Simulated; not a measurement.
# BeSi (built on the sites of a database entry of BaSi): phonon inputs changed, part 2 of 2

Wanted: the effect of changed and faulty phonon settings on BeSi (built on the sites of a database entry of BaSi).

DFT PBEsol, scalar-relativistic, plane waves, PAW.

So far, highest frequency on the path or at a solved wavevector (cm⁻¹): step 3 (the dispersion) 621.

The structure was built from a prototype and need not be the compound's stable phase.

### Step 4. Test: Raman by displacements

The change under test: Raman by displacements. Against the base run the input also has a cap on SCF iterations.

File input.yaml:

```yaml
crystal:
  lattice:
    - [1.6777020349, -4.0037185902, 0.0]
    - [1.6777020349, 4.0037185902, 0.0]
    - [0.0, 0.0, 3.4132788551]
  atoms:
    - { symbol: Be, position: [0.9219348667, 0.0780651333, 0.25] }
    - { symbol: Be, position: [0.0780651333, 0.9219348667, 0.75] }
    - { symbol: Si, position: [0.6346908831, 0.3653091169, 0.25] }
    - { symbol: Si, position: [0.3653091169, 0.6346908831, 0.75] }
kpoints:
  mp_grid: { grid: [12, 12, 12] }
hamiltonian:
  xc: pbesol
scf:
  occupations: { method: methfessel_paxton, width: 0.15 }
  max_iter: 50
output:
  eigenvalues: true
phonons:
  method: fd
  supercell: [1, 1, 1]
  raman: true
```

Launch:

```console
$ dft run input.yaml --threads 8 --pin off --max-ram 14336MiB --backend cpu --events-out ev --progress --plain --runs-dir out
```

Numbers of over 12 decimals in the logs are rounded to 6 here.

Log:

```text
Error: invalid value for `phonons.raman`: set with method: fd — Raman tensors are formed of the response to a field inside a basis, which finite displacements do not solve; remove raman or use method: dfpt
```

Elapsed: 0.02 s, on 8 threads of Arm Neoverse V1, shared host; peak memory 0.031 GiB.

The program refused the input before any cycle.

The program's message: “Error: invalid value for `phonons.raman`: set with method: fd — Raman tensors are formed of the response to a field inside a basis, which finite displacements do not solve; remove raman or use method: …”

The fault put into the input: Raman tensors asked of finite displacements.

### Step 5. Test: a typed displacement of 0.0005 Å

The change under test: a typed displacement of 0.0005 Å. A short step drowns in force noise and a long one picks up anharmonic terms. Against the base run the input also has finite displacements, to which this key belongs, in place of linear response, in the unit cell.

input.yaml: that of step 4 with these lines changed.

```diff
@@ -16,3 +16,2 @@
   occupations: { method: methfessel_paxton, width: 0.15 }
-  max_iter: 50
 output:
@@ -22,2 +21,2 @@
   supercell: [1, 1, 1]
-  raman: true
+  amplitude: 0.0005
```

Log:

```text
[...]
Crystal: 4 atoms, lattice volume = 45.854 Å³
Basis set: ecut = 420 eV, 915 PW (Γ), exchange–correlation on 60×60×48 points (8 copies of the dense FFT grid, shifted against one another)
Bands: 10, of which v1, the nominal top of the filled ones, is band 6 counted from 1 (5 counted from 0)
Symmetry: 8 space group operations
k-points: 301 of 1728
[...]
SCF iter   1: F=—  HF=-1422.593583 eV  |F-HF|=—  |Δ(HF+E_count)|=         —  Δρ=2.51e-3  dr2=3.29e-3  ethr=1.77e-3  ⟨swp⟩=5.0  Hψ=21776  notcnv=0
[...]
SCF iter   9: F=-1422.592527 eV  HF=-1422.592527 eV  |F-HF|=1.14e-12  |Δ(HF+E_count)|=  1.36e-12  S|Δr|=    0.00e0  Δρ=5.89e-9  dr2=9.05e-15  ethr=1.00e-12  ⟨swp⟩=5.4  Hψ=11845  notcnv=0
SCF 1 converged in 9 iterations: F = -1422.592527 eV  dr2 = 9.05e-15
[...]
Symmetry: 2 space group operations
k-points: 518 of 1728 (time reversal used)
[...]
SCF iter   7: F=-1422.592527 eV  HF=-1422.592527 eV  |F-HF|=6.82e-13  |Δ(HF+E_count)|=  2.27e-13  S|Δr|=    0.00e0  Δρ=4.63e-9  dr2=5.61e-15  ethr=1.00e-12  ⟨swp⟩=4.0  Hψ=16608  notcnv=0
SCF 2 converged in 7 iterations: F = -1422.592527 eV  dr2 = 5.61e-15
k-points: 476 of 1728 (time reversal used)
[...]
SCF iter   7: F=-1422.592526 eV  HF=-1422.592526 eV  |F-HF|=4.55e-13  |Δ(HF+E_count)|=  1.14e-12  S|Δr|=    0.00e0  Δρ=2.32e-8  dr2=8.53e-14  ethr=1.00e-12  ⟨swp⟩=4.5  Hψ=15667  notcnv=0
SCF 3 converged in 7 iterations: F = -1422.592526 eV  dr2 = 8.53e-14
[...]
SCF iter   9: F=-1422.592527 eV  HF=-1422.592527 eV  |F-HF|=2.27e-13  |Δ(HF+E_count)|=    0.00e0  S|Δr|=    0.00e0  Δρ=1.67e-8  dr2=1.15e-13  ethr=1.00e-12  ⟨swp⟩=3.9  Hψ=13556  notcnv=0
SCF 4 converged in 9 iterations: F = -1422.592527 eV  dr2 = 1.15e-13
[...]
SCF iter   7: F=-1422.592527 eV  HF=-1422.592527 eV  |F-HF|=4.55e-13  |Δ(HF+E_count)|=    0.00e0  S|Δr|=    0.00e0  Δρ=4.44e-9  dr2=4.79e-15  ethr=1.00e-12  ⟨swp⟩=4.0  Hψ=16530  notcnv=0
SCF 5 converged in 7 iterations: F = -1422.592527 eV  dr2 = 4.79e-15
[...]
SCF iter   7: F=-1422.592527 eV  HF=-1422.592527 eV  |F-HF|=2.27e-13  |Δ(HF+E_count)|=  4.55e-13  S|Δr|=    0.00e0  Δρ=1.70e-8  dr2=8.66e-14  ethr=1.00e-12  ⟨swp⟩=4.1  Hψ=15303  notcnv=0
SCF 6 converged in 7 iterations: F = -1422.592527 eV  dr2 = 8.66e-14
[...]
SCF iter   9: F=-1422.592527 eV  HF=-1422.592527 eV  |F-HF|=2.27e-13  |Δ(HF+E_count)|=  2.27e-13  S|Δr|=    0.00e0  Δρ=1.80e-8  dr2=1.34e-13  ethr=1.00e-12  ⟨swp⟩=4.0  Hψ=14599  notcnv=0
SCF 7 converged in 9 iterations: F = -1422.592527 eV  dr2 = 1.34e-13
SCF converged after 9 iterations
[...]
Free energy (F): -1422.592527 eV
[...]
Internal energy: -1422.592701 eV  (E = F + TS)
E sigma→0 (E₀):  -1422.592571 eV
Entropy (-TS):   0.000174 eV (0.043 meV/atom)
Fermi energy:    9.451367 eV
[...]
--- Forces (eV/Å), atoms counted from 1 ---
  atom   1  Be     0.00000000     0.00068586    -0.00000000
  atom   2  Be    -0.00000000    -0.00068586     0.00000000
  atom   3  Si    -0.00000000     0.00013217     0.00000000
  atom   4  Si     0.00000000    -0.00013217    -0.00000000
  max |Σ_I F_I| component: 2.17e-19 eV/Å
--- Band table (eV; the first three rows and the last of 301) ---
[...]
--- Phonons: 6 displaced members + reference (amplitude 0.0005 Å, Σ member SCF iterations 46) ---
  symmetry images taken by strict's conditions (phonons.symmetry_images: auto; settled by no image being taken that strict refuses)
  ASR residual: 8.353e-5 → 0.000e0 eV/Å²; symmetrization residual: 4.886e-5 eV/Å²
  largest component of a force at the reference: 6.9e-4 eV/Å
  ASR residual per site (eV/Å²): 4.33e-5 4.33e-5 8.35e-5 8.35e-5
[...]
```

It took 21 s on 8 threads; peak memory 0.7 GiB.

Numbers from this step:

```yaml
sum_rule_residual_before_enforcement: 8.35e-5 eV/Å²
```

Patterns of degenerate modes are one choice out of their space. The modes at Γ (shares of kinetic energy by element, %):

```
mode  frequency (cm⁻¹)  symmetry  Be %  Si %
   1               0.0  acoustic    24    76
   2               0.0  acoustic    24    76
   3               0.0  acoustic    24    76
   4             184.8       B3g     2    98
   5             186.6       B1g     1    99
   6             237.0        Ag     9    91
   7             321.0       B1u    76    24
   8             388.2       B1g    99     1
   9             423.0       B3u    76    24
  10             453.8       B2u    76    24
  11             577.8       B3g    98     2
  12             597.6        Ag    91     9
```

With finite displacements and a typed displacement of 0.0005 Å in place of linear response, the modes at Γ move by less than 0.1 cm⁻¹.

### Step 6. Outcome

- highest optical mode at the zone centre (no LO-TO term), base: 598 cm⁻¹
- lowest optical zone-centre mode, base: 185 cm⁻¹
- highest optical mode at the zone centre (no LO-TO term), a typed displacement of 0.0005 Å: 598 cm⁻¹
- lowest optical zone-centre mode, a typed displacement of 0.0005 Å: 185 cm⁻¹

With Raman by displacements the run was refused at the start: Raman tensors asked of finite displacements. With finite displacements and a typed displacement of 0.0005 Å in place of linear response, the modes at Γ move by less than 0.1 cm⁻¹. With no gap, or one that is small against the smearing, the frequencies hang on the k mesh and the smearing, most of all near Kohn anomalies. The starting cell was built on a prototype and not taken from a measurement, so the phase need not exist. These are harmonic frequencies at zero temperature: anharmonic shifts, linewidths and thermal expansion are left out.

[Logs are printed without paths, hosts, clocks, repeated set-up lines and the standing remarks that a program may print on its own settings, such as how far it seeks lower states.]

[Hosts, paths, dates, database ids (printed as entryN), source tags and the programs' standing remarks are cut or masked in the printed files.]
